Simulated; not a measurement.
Records of electronic-structure calculations.

```xyz
7
Lattice="2.858 0.000 0.000 0.000 4.667 0.000 0.000 0.000 25.083" Properties=species:S:1:pos:R:3 subject="Simulated STM of Nb(211)" method="plane-wave DFT, PBE, built-in PAW; Tersoff-Hamann images (and 4 further levels or steps)" program="unnamed code" settings_of_one_run="cutoff 420 eV, 20×14×1 k-mesh, Fermi-Dirac occupations, smearing width 0.05 eV, surface Nb(211), biases (-0.1, -0.5, -1, 0.1, 0.5, 1) V, heights (3, 5) Å" cost="7 runs, 12 min in all on 4 threads of Arm Neoverse V2, shared host (the runs of this entry)" notes="The program’s warnings: xc potential rough in thin density. Windows of 0.1 eV or less hold few states of the mesh, so their images are sensitive to sampling. The in-plane cell was held at the value typed in, not relaxed. Spin-orbit coupling is left out." work_function="3.77 eV" filled_states_sample_bias_minus_0p1_v_setpoint_the_mean_density_at_3_a="corrugation 0.79 Å, highest 1.0 Å off the nearest upper atom (Nb)" filled_states_sample_bias_minus_0p1_v_setpoint_the_mean_density_at_5_a="corrugation 0.24 Å, highest 1.0 Å off the nearest upper atom (Nb)" filled_states_sample_bias_minus_0p5_v_setpoint_the_mean_density_at_3_a="corrugation 0.65 Å, highest 0.9 Å off the nearest upper atom (Nb)" filled_states_sample_bias_minus_0p5_v_setpoint_the_mean_density_at_5_a="corrugation 0.22 Å, highest 1.2 Å off the nearest upper atom (Nb)" filled_states_sample_bias_minus_1_v_setpoint_the_mean_density_at_3_a="corrugation 0.52 Å, highest over Nb" filled_states_sample_bias_minus_1_v_setpoint_the_mean_density_at_5_a="corrugation 0.18 Å, highest 1.0 Å off the nearest upper atom (Nb)" empty_states_sample_bias_plus_0p1_v_setpoint_the_mean_density_at_3_a="corrugation 0.72 Å, highest 0.9 Å off the nearest upper atom (Nb)" empty_states_sample_bias_plus_0p1_v_setpoint_the_mean_density_at_5_a="corrugation 0.21 Å, highest 1.0 Å off the nearest upper atom (Nb)" empty_states_sample_bias_plus_0p5_v_setpoint_the_mean_density_at_3_a="corrugation 0.58 Å, highest 1.0 Å off the nearest upper atom (Nb)" empty_states_sample_bias_plus_0p5_v_setpoint_the_mean_density_at_5_a="corrugation 0.19 Å, highest 1.2 Å off the nearest upper atom (Nb)" empty_states_sample_bias_plus_1_v_setpoint_the_mean_density_at_3_a="corrugation 0.63 Å, highest 1.3 Å off the nearest upper atom (Nb)" empty_states_sample_bias_plus_1_v_setpoint_the_mean_density_at_5_a="corrugation 0.21 Å, highest 1.3 Å off the nearest upper atom (Nb)"
Nb    0.000    2.333    8.500
Nb    0.953    0.000    9.847
Nb    1.932    2.333   11.089
Nb    0.054    0.000   12.494
Nb    1.049    2.333   13.854
Nb    2.009    0.000   15.186
Nb    0.184    2.333   16.366
```

[Logs are printed without paths, hosts, clocks, repeated set-up lines and the standing remarks that a program may print on its own settings, such as how far it seeks lower states.]

[Hosts, paths, dates, database ids (printed as entryN), source tags and the programs' standing remarks are cut or masked in the printed files.]
